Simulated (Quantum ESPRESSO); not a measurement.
Collinear magnetic orders of two Mn on Si sites of Si, 3.84 Å apart with Quantum ESPRESSO. The cell holds 16 atoms: 2 Mn and 14 Si. Its edges and angles: a = 7.681 Å, b = 7.681 Å, c = 7.681 Å, α = 60.0°, β = 60.0°, γ = 60.0°. It derives from Si. The calculation used PBE; plane waves with GBRV 1.5 PBE potentials, no spin-orbit coupling (and 1 further level or step) in Quantum ESPRESSO 7.5, with GBRV 1.5 PBE, potential files Mn: mn_pbe_v1.5.uspp.F.UPF, Si: si_pbe_v1.uspp.F.UPF, cutoff 544.23 eV, 4×4×4 k-mesh, 65 bands, fermi-dirac occupations, smearing width 0.05 eV, collinear spin, SCF threshold 3.20e-8, mesh matched on, starting moments on Mn, summing to 10 μB in one of its runs. The lowest state found is ferromagnetic (from ferro ++), the largest site moment is 2.83 μB and the next state with moments is antiferromagnetic, 68.3 meV a seeded atom higher. It took 2 runs, 9 min in all on 4 MPI ranks of Intel Xeon Platinum 8488C (Sapphire Rapids), shared host (the runs of this entry). Only these 2 starts were compared; other wavevectors, canted and longer-period orders were not. The cell was built by rule and the atoms were not relaxed, which can move these energies. The run is spin-polarised, with a total moment of 5.82 μB a cell (absolute 7.33).

[Hosts, paths, dates, database ids (printed as entryN), source tags and the programs' standing remarks are cut or masked in the printed files.]

[Where a cell is said to come from a database of computed structures, the database is the Materials Project.]
